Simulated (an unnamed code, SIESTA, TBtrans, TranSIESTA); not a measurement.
# Green-function transport: Ni chain with one bond drawn out by 0.9 Å

Aim: how much does the transmission of Ni chain with one bond drawn out by 0.9 Å hang on the level of theory? The current runs along the third cell vector; the first and last atoms are layers of the leads.

Calculated with SIESTA 5.4.2, TranSIESTA 5.4.2, TBtrans 5.4.2 and the unnamed code; PBE, numerical atomic orbitals (DZP), PseudoDojo norm-conserving files converted to PSML; other levels are named step by step, in the first sound run; inputs show where later runs differ.

Most raw output is cut from this account.

**1. Set-up**

The cell holds 12 atoms: 12 Ni. Its edges and angles: a = 9.000 Å, b = 9.000 Å, c = 26.820 Å, α = 90.0°, β = 90.0°, γ = 90.0°. Regions: left electrode layer, 4 atoms (4 Ni); scattering region, 4 atoms (4 Ni); right electrode layer, 4 atoms (4 Ni). Vacuum lies along a and b. The structure's axis is c.

As a file:

```cif
data_structure
_symmetry_space_group_name_H-M 'P 1'
_symmetry_Int_Tables_number 1
_cell_length_a 9.0000
_cell_length_b 9.0000
_cell_length_c 26.8200
_cell_angle_alpha 90.000
_cell_angle_beta 90.000
_cell_angle_gamma 90.000
_cell_volume 2172.42
loop_
_atom_site_label
_atom_site_type_symbol
_atom_site_fract_x
_atom_site_fract_y
_atom_site_fract_z
_atom_site_occupancy
Ni1 Ni 0.50000 0.50000 0.04027 1
Ni2 Ni 0.50000 0.50000 0.12081 1
Ni3 Ni 0.50000 0.50000 0.20134 1
Ni4 Ni 0.50000 0.50000 0.28188 1
Ni5 Ni 0.50000 0.50000 0.36242 1
Ni6 Ni 0.50000 0.50000 0.44295 1
Ni7 Ni 0.50000 0.50000 0.55705 1
Ni8 Ni 0.50000 0.50000 0.63758 1
Ni9 Ni 0.50000 0.50000 0.71812 1
Ni10 Ni 0.50000 0.50000 0.79866 1
Ni11 Ni 0.50000 0.50000 0.87919 1
Ni12 Ni 0.50000 0.50000 0.95973 1
```

**2. The electrode**

First the electrode alone: a periodic run of one principal layer, saved for the self-energies. Its Fermi level is the reference for all that follows.

ELEC.fdf

```
SystemLabel ELEC
NumberOfAtoms 4
NumberOfSpecies 1
%block ChemicalSpeciesLabel
  1 28 Ni
%endblock ChemicalSpeciesLabel
LatticeConstant 1.0 Ang
%block LatticeVectors
  9.000000 0.000000 0.000000
  0.000000 9.000000 0.000000
  0.000000 0.000000 8.640000
%endblock LatticeVectors
AtomicCoordinatesFormat Ang
%block AtomicCoordinatesAndAtomicSpecies
  4.500000 4.500000 1.080000 1
  4.500000 4.500000 3.240000 1
  4.500000 4.500000 5.400000 1
  4.500000 4.500000 7.560000 1
%endblock AtomicCoordinatesAndAtomicSpecies
%block DM.InitSpin
  1 1.00
  2 1.00
  3 1.00
  4 1.00
%endblock DM.InitSpin
XC.Functional GGA
XC.Authors PBE
PAO.BasisSize DZP
PAO.EnergyShift 0.01 Ry
PAO.SplitNorm 0.15
Mesh.Cutoff 300 Ry
ElectronicTemperature 300 K
Spin polarized
MaxSCFIterations 200
SCF.MustConverge true
SCF.DM.Tolerance 0.0001
SCF.H.Tolerance 0.001 eV
SCF.Mixer.Method Pulay
SCF.Mixer.Weight 0.05
SCF.Mixer.History 10
WriteMullikenPop 1
%block kgrid.MonkhorstPack
  1 0 0 0.0
  0 1 0 0.0
  0 0 36 0.0
%endblock kgrid.MonkhorstPack
Diag.ParallelOverK true
TS.HS.Save true
TS.DE.Save true
```

On the command line:

```sh
$ OMP_NUM_THREADS=1 mpirun -n 4 siesta ELEC.fdf > dzp.lead.out
```

This step gave:

| Quantity | Value |
| --- | --- |
| free energy | -18240.6050 eV |
| Fermi energy | -3.437 eV |
| orbitals | 76 |
| largest coupling past the next principal layer | 0 eV |

SIESTA lists orbital radii in bohr. The longest on the lead's atoms, 6.17 bohr, is 3.26 Å, so two such orbitals overlap up to 6.53 Å; the nearest atoms of layers two apart are 10.80 Å apart. The projectors of the pseudopotentials let the Hamiltonian reach a little farther than the overlap.

A principal layer may touch only the next one. The stored Hamiltonian has no element past the next layer.

**3. The junction at zero bias, case PBE, DZP**

This step: PBE, numerical atomic orbitals (DZP), PseudoDojo norm-conserving files converted to PSML; open system by non-equilibrium Green functions (TranSIESTA 5.4.2).

Now the junction itself. A periodic cycle gives a start, then the density is found from Green functions with open boundaries, summed on a complex contour that starts below the deepest valence shell.

DEV.fdf

```
SystemLabel DEV
NumberOfAtoms 12
NumberOfSpecies 1
%block ChemicalSpeciesLabel
  1 28 Ni
%endblock ChemicalSpeciesLabel
LatticeConstant 1.0 Ang
%block LatticeVectors
  9.000000 0.000000 0.000000
  0.000000 9.000000 0.000000
  0.000000 0.000000 26.820000
%endblock LatticeVectors
AtomicCoordinatesFormat Ang
%block AtomicCoordinatesAndAtomicSpecies
  4.500000 4.500000 1.080000 1
  4.500000 4.500000 3.240000 1
  4.500000 4.500000 5.400000 1
  4.500000 4.500000 7.560000 1
  4.500000 4.500000 9.720000 1
  4.500000 4.500000 11.880000 1
  4.500000 4.500000 14.940000 1
  4.500000 4.500000 17.100000 1
  4.500000 4.500000 19.260000 1
  4.500000 4.500000 21.420000 1
  4.500000 4.500000 23.580000 1
  4.500000 4.500000 25.740000 1
%endblock AtomicCoordinatesAndAtomicSpecies
%block DM.InitSpin
  1 1.00
  2 1.00
  3 1.00
  4 1.00
  5 1.00
  6 1.00
  7 1.00
  8 1.00
  9 1.00
  10 1.00
  11 1.00
  12 1.00
%endblock DM.InitSpin
XC.Functional GGA
XC.Authors PBE
PAO.BasisSize DZP
PAO.EnergyShift 0.01 Ry
PAO.SplitNorm 0.15
Mesh.Cutoff 300 Ry
ElectronicTemperature 300 K
Spin polarized
MaxSCFIterations 200
SCF.MustConverge true
SCF.DM.Tolerance 0.002
SCF.H.Tolerance 0.03 eV
TS.SCF.DM.Tolerance 0.0001
TS.SCF.H.Tolerance 2.205e-04 Ry
SCF.Mixer.Method Pulay
SCF.Mixer.Weight 0.05
SCF.Mixer.History 10
WriteMullikenPop 1
%block kgrid.MonkhorstPack
  1 0 0 0.0
  0 1 0 0.0
  0 0 6 0.0
%endblock kgrid.MonkhorstPack
%block TS.Elecs
  Left
  Right
%endblock TS.Elecs
%block TS.Elec.Left
  HS ELEC.TSHS
  DM-init bulk
  chemical-potential Left
  semi-inf-direction -A3
  electrode-position 1
  bulk true
  Eta 0.0001 eV
  Out-of-core true
  tbt.Out-of-core false
%endblock TS.Elec.Left
%block TS.Elec.Right
  HS ELEC.TSHS
  DM-init bulk
  chemical-potential Right
  semi-inf-direction +A3
  electrode-position end -1
  bulk true
  Eta 0.0001 eV
  Out-of-core true
  tbt.Out-of-core false
%endblock TS.Elec.Right
%block TS.ChemPots
  Left
  Right
%endblock TS.ChemPots
%block TS.ChemPot.Left
  mu V/2
  contour.eq
    begin
      C-Left
      T-Left
    end
%endblock TS.ChemPot.Left
%block TS.Contour.C-Left
  part circle
  from -130.0 eV + V/2 to -10 kT + V/2
  points 40
  method g-legendre
%endblock TS.Contour.C-Left
%block TS.Contour.T-Left
  part tail
  from prev to inf
  points 10
  method g-fermi
%endblock TS.Contour.T-Left
%block TS.ChemPot.Right
  mu -V/2
  contour.eq
    begin
      C-Right
      T-Right
    end
%endblock TS.ChemPot.Right
%block TS.Contour.C-Right
  part circle
  from -130.0 eV - V/2 to -10 kT - V/2
  points 40
  method g-legendre
%endblock TS.Contour.C-Right
%block TS.Contour.T-Right
  part tail
  from prev to inf
  points 10
  method g-fermi
%endblock TS.Contour.T-Right
TS.Elecs.Neglect.Principal true
TS.Contours.Eq.Pole 2.5 eV
%block TS.Contours.nEq
  neq
%endblock TS.Contours.nEq
%block TS.Contour.nEq.neq
  part line
  from -|V|/2 - 5 kT to |V|/2 + 5 kT
  delta 0.02 eV
  method mid-rule
%endblock TS.Contour.nEq.neq
SaveElectrostaticPotential true
DM.UseSaveDM true
SolutionMethod transiesta
TS.Voltage 0 eV
TS.SCF.dQ.Converge false
TS.Contours.nEq.Eta 0.005 eV
```

On the command line:

```sh
$ OMP_NUM_THREADS=1 mpirun -n 4 siesta DEV.fdf > dzp.scf0.out
```

Numbers from this step:

```
orbitals                         : 228
excess charge of the open region : 0.0035 e
```

Mulliken moment by atom:

```csv
atom,Mulliken moment (μB)
Ni1,1.24
Ni2,1.24
Ni3,1.24
Ni4,1.23
Ni5,1.25
Ni6,1.36
Ni7,1.36
Ni8,1.25
Ni9,1.23
Ni10,1.24
Ni11,1.24
Ni12,1.24
```

The open region is not held to a fixed charge; it ends 0.0035 electron over neutrality, which is small.

**4. T(E) at 0 V, case PBE, DZP**

This step: PBE, numerical atomic orbitals (DZP), PseudoDojo norm-conserving files converted to PSML; open system by non-equilibrium Green functions (TBtrans 5.4.2).

T(E) comes from the Green function of the saved Hamiltonian with both leads attached, energy by energy.

TBT.fdf

```
TS.Voltage 0 eV
%block TBT.k
  1 0 0 0.0
  0 1 0 0.0
  0 0 1 0.0
%endblock TBT.k
%block TBT.Contour.line
  from -2.0125 eV to 2.0125 eV
  delta 0.025 eV
  method mid-rule
%endblock TBT.Contour.line
TBT.T.Bulk true
TBT.DOS.Gf true
TBT.T.Eig 3
TBT.Elecs.Eta 0.0001 eV
TBT.DOS.A true
TBT.Current.Orb true
%include DEV.fdf
```

On the command line:

```sh
$ OMP_NUM_THREADS=1 mpirun -n 4 tbtrans TBT.fdf > dzp.tbt0.out
```

This step gave:

- transmission of spin up: 0.9219
- transmission of spin down: 1.267
- open channels, spin up: 0.9998
- open channels, spin down: 5.986
- conductance: 1.092 G₀
- thermopower: -1.712 μV/K

Each spin. Transmission against energy, zero at the Fermi level:

```csv
energy (eV),up,down
-2.000,0.789,0.480
-1.900,0.807,0.511
-1.800,0.842,0.545
-1.700,0.894,0.641
-1.600,0.960,0.679
-1.500,1.03,0.733
-1.400,1.11,0.723
-1.375,1.15,0.722
-1.300,1.12,0.723
-1.200,1.10,0.730
-1.100,1.06,0.741
-1.000,0.989,0.757
-0.900,0.923,0.777
-0.800,0.860,0.803
-0.700,0.841,0.836
-0.600,0.857,0.878
-0.500,0.871,0.930
-0.400,0.883,0.993
-0.300,0.894,1.06
-0.200,0.904,1.14
-0.100,0.913,1.21
0.000,0.922,1.27
0.100,0.930,1.29
0.150,0.934,1.30
0.200,0.938,1.30
0.300,0.945,1.26
0.400,0.951,1.20
0.500,0.958,1.09
0.600,0.964,0.940
0.700,0.970,0.948
0.800,0.975,0.955
0.900,0.980,0.962
1.000,0.984,0.969
1.100,0.988,0.975
1.200,0.992,0.981
1.300,0.995,0.986
1.400,0.997,0.991
1.500,0.999,0.995
1.600,1.000,0.997
1.700,1.000,0.999
1.800,0.999,1.000
1.900,0.997,0.999
2.000,0.994,0.997
```

Mulliken DOS an atom, spin up over height of the atomic layer and energy from the Fermi level.

Values in states/eV, 22 rows by 4 columns, each cell a mean:
```
0.1 0.1 0.1 0.1
0.1 0.1 0.1 0.1
0.1 0.1 0.1 0.1
0.1 0.1 0.1 0.1
0.1 0.1 0.1 0.1
0.1 0.1 0.1 0.1
0.1 0.1 0.1 0.1
0.1 0.1 0.1 0.1
0.1 0.1 0.1 0.1
0.1 0.1 0.1 0.1
0.1 0.1 0.1 0.1
0.1 0.1 0.1 0.1
0.1 0.1 0.1 0.1
0.1 0.1 0.1 0.1
0.1 0.2 0.2 0.1
0.9 0.6 0.6 0.9
1.8 1.5 1.5 1.8
1.8 2.2 2.2 1.8
2.4 5.9 5.9 2.4
1.1 2.4 2.4 1.1
0.6 2.0 2.0 0.6
0.7 1.7 1.7 0.7
```
Columns: height of the atomic layer (Å) from 9.72 to 17.1 (not evenly spaced); rows upwards: energy from the Fermi level (eV) from -2 to 2.

Mulliken DOS an atom, spin down over height of the atomic layer and energy from the Fermi level.

Values in states/eV, 22 rows by 4 columns, each cell a mean:
```
0.08 0.12 0.12 0.08
0.08 0.12 0.12 0.08
0.08 0.11 0.11 0.08
0.08 0.11 0.11 0.08
0.08 0.11 0.11 0.08
0.08 0.12 0.12 0.08
0.08 0.12 0.12 0.08
0.20 0.19 0.19 0.20
1.09 0.75 0.75 1.09
1.91 1.37 1.37 1.91
2.34 3.32 3.32 2.34
3.97 3.81 3.81 3.97
1.67 2.04 2.04 1.67
0.33 1.83 1.83 0.33
0.34 1.81 1.81 0.34
0.52 1.51 1.51 0.52
0.92 1.35 1.35 0.92
1.47 1.22 1.22 1.47
2.18 1.10 1.10 2.18
2.54 0.90 0.90 2.54
2.27 0.60 0.60 2.27
0.11 0.16 0.16 0.11
```
Columns: height of the atomic layer (Å) from 9.72 to 17.1 (not evenly spaced); rows upwards: energy from the Fermi level (eV) from -2 to 2.

Each spin. The open channels of the lead by energy, zero at the Fermi level:

```csv
energy (eV),up,down
-2.000,4.00,1.000
-1.900,4.00,1.000
-1.800,4.00,1.000
-1.700,4.00,3.00
-1.600,5.93,3.00
-1.500,5.99,4.00
-1.400,5.99,4.00
-1.300,5.99,4.00
-1.200,4.00,4.00
-1.100,4.00,4.00
-1.000,4.00,4.00
-0.900,4.00,4.00
-0.800,3.00,4.00
-0.700,1.000,4.00
-0.600,1.000,4.00
-0.500,1.000,4.00
-0.400,1.000,4.00
-0.300,1.000,5.98
-0.200,1.000,5.99
-0.100,1.000,5.99
0.000,1.000,5.99
0.100,1.000,4.00
0.200,1.000,4.00
0.300,1.000,4.00
0.400,1.000,4.00
0.500,1.000,3.00
0.600,1.000,1.000
0.700,1.000,1.000
0.800,1.000,1.000
0.900,1.000,1.000
1.000,1.000,1.000
1.100,1.000,1.000
1.200,1.000,1.000
1.300,1.000,1.000
1.400,1.000,1.000
1.500,1.000,1.000
1.600,1.000,1.000
1.700,1.000,1.000
1.800,1.000,1.000
1.900,1.000,1.000
2.000,1.000,1.000
```

Eigenchannel transmission against energy, zero at the Fermi level:

```csv
energy (eV),channel 1 up,channel 2 up,channel 3 up,channel 1 down,channel 2 down,channel 3 down
-2.000,0.762,0.0113,0.0113,0.480,1.3e-11,1.3e-11
-1.800,0.755,0.0378,0.0378,0.545,5.0e-7,5.0e-7
-1.600,0.756,0.0889,0.0889,0.648,0.0154,0.0154
-1.400,0.752,0.141,0.141,0.711,0.00537,0.00537
-1.200,0.750,0.144,0.144,0.728,9.8e-4,9.8e-4
-1.000,0.782,0.0913,0.0913,0.755,0.00151,2.8e-4
-0.800,0.823,0.0182,0.0182,0.784,0.00633,0.00614
-0.600,0.857,1.5e-10,1.5e-10,0.813,0.0243,0.0243
-0.400,0.883,1.2e-11,1.2e-11,0.840,0.0594,0.0594
-0.200,0.904,3.0e-12,2.9e-12,0.866,0.106,0.106
0.000,0.922,2.9e-12,1.2e-12,0.889,0.147,0.147
0.200,0.938,2.8e-12,6.6e-13,0.910,0.161,0.161
0.400,0.951,2.8e-12,4.9e-13,0.930,0.126,0.126
0.600,0.964,2.7e-12,4.5e-13,0.940,1.5e-7,1.5e-7
0.800,0.975,2.6e-12,5.1e-13,0.955,2.5e-10,2.5e-10
1.000,0.984,2.5e-12,7.2e-13,0.969,4.6e-11,4.6e-11
1.200,0.992,2.5e-12,1.2e-12,0.981,2.1e-11,2.1e-11
1.400,0.997,2.7e-12,2.7e-12,0.991,1.7e-11,1.7e-11
1.600,1.000,7.9e-12,7.9e-12,0.997,2.1e-11,2.1e-11
1.800,0.999,3.5e-11,3.5e-11,1.000,4.0e-11,4.0e-11
2.000,0.994,3.5e-10,3.5e-10,0.997,1.4e-10,1.4e-10
```

The conductance is 1.09 G0. The largest eigenchannels at the Fermi level pass 0.92, 0.89, 0.15 and 0.15. The density of states has a one-point peak at +0.15 eV that leaves no mark in T(E): a state that the leads don't reach. Once a bias window covers it, its filling is not fixed by the method. By hand: With G0 = 2e²/h = 77.48 µS, G = 1.09 × 77.48 µS = 84.6 µS, a resistance of 11.8 kΩ. Mott's formula S = −(π²k²T/3e) d ln T/dE has the factor 7.33 µV/K × eV at 300 K; T(−0.05 eV) = 2.156 and T(+0.05 eV) = 2.208 give a slope of 0.235 per eV and S ≈ -1.72 µV/K, against -1.71 from the full integral.

**5. The same cell by plane waves**

This step: PBE, plane waves with PAW; transmission by layers (unnamed code).

Plane waves have no basis tied to the atoms, so this run checks the orbital bases from outside. It uses PAW potentials and a periodic cell whose end atoms stand for the leads. Level: PBE, plane waves with PAW; transmission by layers.

input.yaml

```yaml
crystal:
  lattice:
    - [9.0, 0.0, 0.0]
    - [0.0, 9.0, 0.0]
    - [0.0, 0.0, 26.82]
  atoms:
    - { symbol: Ni, position: [0.5, 0.5, 0.0402684564], spin: 1.0 }
    - { symbol: Ni, position: [0.5, 0.5, 0.1208053691], spin: 1.0 }
    - { symbol: Ni, position: [0.5, 0.5, 0.2013422819], spin: 1.0 }
    - { symbol: Ni, position: [0.5, 0.5, 0.2818791946], spin: 1.0 }
    - { symbol: Ni, position: [0.5, 0.5, 0.3624161074], spin: 1.0 }
    - { symbol: Ni, position: [0.5, 0.5, 0.4429530201], spin: 1.0 }
    - { symbol: Ni, position: [0.5, 0.5, 0.5570469799], spin: 1.0 }
    - { symbol: Ni, position: [0.5, 0.5, 0.6375838926], spin: 1.0 }
    - { symbol: Ni, position: [0.5, 0.5, 0.7181208054], spin: 1.0 }
    - { symbol: Ni, position: [0.5, 0.5, 0.7986577181], spin: 1.0 }
    - { symbol: Ni, position: [0.5, 0.5, 0.8791946309], spin: 1.0 }
    - { symbol: Ni, position: [0.5, 0.5, 0.9597315436], spin: 1.0 }
magnetization:
  spin_polarized: true
kpoints:
  mp_grid: { grid: [1, 1, 3] }
hamiltonian:
  xc: pbe
scf:
  occupations: { method: fermi_dirac, width: 0.05 }
output:
  transmission:
    leads: [[0, 1]]
    e_range: [-2.0, 2.0]
    de: 0.05
    kmesh: [1, 1]
    reduced_basis: true
  write_potential: true
  write_density: true
  volumetric_format: npy
```

On the command line:

```sh
$ dft run input.yaml --threads 4 --pin off --max-ram 7168MiB --backend cpu --events-out ev --progress --plain --runs-dir out
```

Elapsed: 8.4 min, on 4 threads; peak memory 5 GiB.

The run was cut off at its time limit.

The time given ran out before the run ended, so this step gives no result.

**6. The junction at zero bias, case basis TZP, energy shift 0.002 Ry**

This step: PBE, numerical atomic orbitals (TZP), PseudoDojo norm-conserving files converted to PSML; open system by non-equilibrium Green functions (TranSIESTA 5.4.2).

Changed here: basis TZP, energy shift 0.002 Ry. A smaller basis is cheaper as a rule and a larger one more complete; the conductance shows what that is worth. The electrode was run again at this level first.

DEV.fdf: that of step 3 with these lines changed.

```diff
@@ -43,4 +43,4 @@
 XC.Authors PBE
-PAO.BasisSize DZP
-PAO.EnergyShift 0.01 Ry
+PAO.BasisSize TZP
+PAO.EnergyShift 0.002 Ry
 PAO.SplitNorm 0.15
```

On the command line:

```sh
$ OMP_NUM_THREADS=1 mpirun -n 4 siesta DEV.fdf > long.scf0.out
```

Mulliken moment by atom:

```csv
atom,Mulliken moment (μB)
Ni1,1.17
Ni2,1.17
Ni3,1.17
Ni4,1.16
Ni5,1.19
Ni6,1.22
Ni7,1.22
Ni8,1.19
Ni9,1.16
Ni10,1.17
Ni11,1.17
Ni12,1.17
```

The open region is not held to a fixed charge; it ends 0.0011 electron under neutrality, which is small.

**7. Transmission at zero bias, case basis TZP, energy shift 0.002 Ry**

This step: PBE, numerical atomic orbitals (TZP), PseudoDojo norm-conserving files converted to PSML; open system by non-equilibrium Green functions (TBtrans 5.4.2).

TBT.fdf is that of step 4.

On the command line:

```sh
$ OMP_NUM_THREADS=1 mpirun -n 4 tbtrans TBT.fdf > long.tbt0.out
```

Each spin. Table of transmission by energy, zero at the Fermi level:

```csv
energy (eV),up,down
-2.000,0.464,0.311
-1.900,0.831,0.338
-1.800,0.958,0.363
-1.700,1.05,0.391
-1.600,1.17,0.424
-1.500,1.30,0.463
-1.400,1.42,0.519
-1.300,1.52,0.730
-1.200,1.68,0.766
-1.175,1.74,0.772
-1.100,1.42,0.790
-1.000,1.25,0.818
-0.900,1.05,0.853
-0.800,0.879,0.896
-0.700,0.816,0.948
-0.600,0.840,1.01
-0.500,0.857,1.08
-0.400,0.872,1.17
-0.300,0.883,1.26
-0.200,0.893,1.36
-0.100,0.902,1.50
0.000,0.909,1.76
0.100,0.917,1.53
0.200,0.923,1.53
0.300,0.930,1.49
0.400,0.936,1.39
0.500,0.942,1.24
0.600,0.948,0.984
0.700,0.953,0.916
0.800,0.959,0.925
0.900,0.964,0.933
1.000,0.969,0.941
1.100,0.973,0.949
1.200,0.978,0.956
1.300,0.982,0.963
1.400,0.986,0.970
1.500,0.989,0.976
1.600,0.992,0.981
1.700,0.995,0.986
1.800,0.997,0.990
1.900,0.999,0.994
2.000,1.000,0.997
```

The conductance is 1.28 G0, 17 % over that of the case PBE, DZP. The largest eigenchannels at the Fermi level pass 0.91, 0.84, 0.25 and 0.25; of T(E_F) = 2.67, 0.42 runs in channels that were not listed.

**8. Self-consistent junction, 0 V**

This step: PBE, numerical atomic orbitals (DZP), PseudoDojo norm-conserving files converted to PSML; open system by non-equilibrium Green functions (TranSIESTA 5.4.2).

Changed here: energy shift 0.02 Ry. The energy shift sets how far the orbitals reach: a smaller one gives longer tails, which matter for tunnelling. The electrode was run again at this level first.

DEV.fdf: that of step 6 with these lines changed.

```diff
@@ -43,4 +43,4 @@
 XC.Authors PBE
-PAO.BasisSize TZP
-PAO.EnergyShift 0.002 Ry
+PAO.BasisSize DZP
+PAO.EnergyShift 0.02 Ry
 PAO.SplitNorm 0.15
```

On the command line:

```sh
$ OMP_NUM_THREADS=1 mpirun -n 4 siesta DEV.fdf > short.scf0.out
```

The run stopped without converging, so none of its numbers is a property of the system.

The cycle did not settle within its cap; gentler mixing or a higher electronic temperature are the usual first tries.

**9. The junction at zero bias**

Changed here: two zetas on s and p semicore shells. A second zeta on the semicore shells lowers the energy and can shift d bands. The electrode was run again at this level first.

DEV.fdf: that of step 8 with these lines changed.

```diff
@@ -44,3 +44,3 @@
 PAO.BasisSize DZP
-PAO.EnergyShift 0.02 Ry
+PAO.EnergyShift 0.01 Ry
 PAO.SplitNorm 0.15
@@ -59,2 +59,13 @@
 WriteMullikenPop 1
+%block PAO.Basis
+Ni 4
+  n=3 0 2
+    0.0 0.0
+  n=4 0 2 P 1
+    0.0 0.0
+  n=3 1 2
+    0.0 0.0
+  n=3 2 2
+    0.0 0.0
+%endblock PAO.Basis
 %block kgrid.MonkhorstPack
```

On the command line:

```sh
$ OMP_NUM_THREADS=1 mpirun -n 4 siesta DEV.fdf > semicore.scf0.out
```

The run stopped without converging, so none of its numbers is a property of the system.

The cycle did not settle within its cap; gentler mixing or a higher electronic temperature are the usual first tries.

**10. Self-consistent junction, 0 V (run 2)**

This step: PBE, numerical atomic orbitals (SZP), PseudoDojo norm-conserving files converted to PSML; open system by non-equilibrium Green functions (TranSIESTA 5.4.2).

Changed here: basis SZP. A smaller basis is cheaper as a rule and a larger one more complete; the conductance shows what that is worth. The electrode was run again at this level first.

DEV.fdf: that of step 9 with these lines changed.

```diff
@@ -43,3 +43,3 @@
 XC.Authors PBE
-PAO.BasisSize DZP
+PAO.BasisSize SZP
 PAO.EnergyShift 0.01 Ry
@@ -59,13 +59,2 @@
 WriteMullikenPop 1
-%block PAO.Basis
-Ni 4
-  n=3 0 2
-    0.0 0.0
-  n=4 0 2 P 1
-    0.0 0.0
-  n=3 1 2
-    0.0 0.0
-  n=3 2 2
-    0.0 0.0
-%endblock PAO.Basis
 %block kgrid.MonkhorstPack
```

On the command line:

```sh
$ OMP_NUM_THREADS=1 mpirun -n 4 siesta DEV.fdf > szp.scf0.out
```

The run stopped without converging, so none of its numbers is a property of the system.

The cycle did not settle within its cap; gentler mixing or a higher electronic temperature are the usual first tries.

(Continued in part 2 of 2.)

[Logs are printed without paths, hosts, clocks, repeated set-up lines and the standing remarks that a program may print on its own settings, such as how far it seeks lower states.]

[Hosts, paths, dates, database ids (printed as entryN), source tags and the programs' standing remarks are cut or masked in the printed files.]
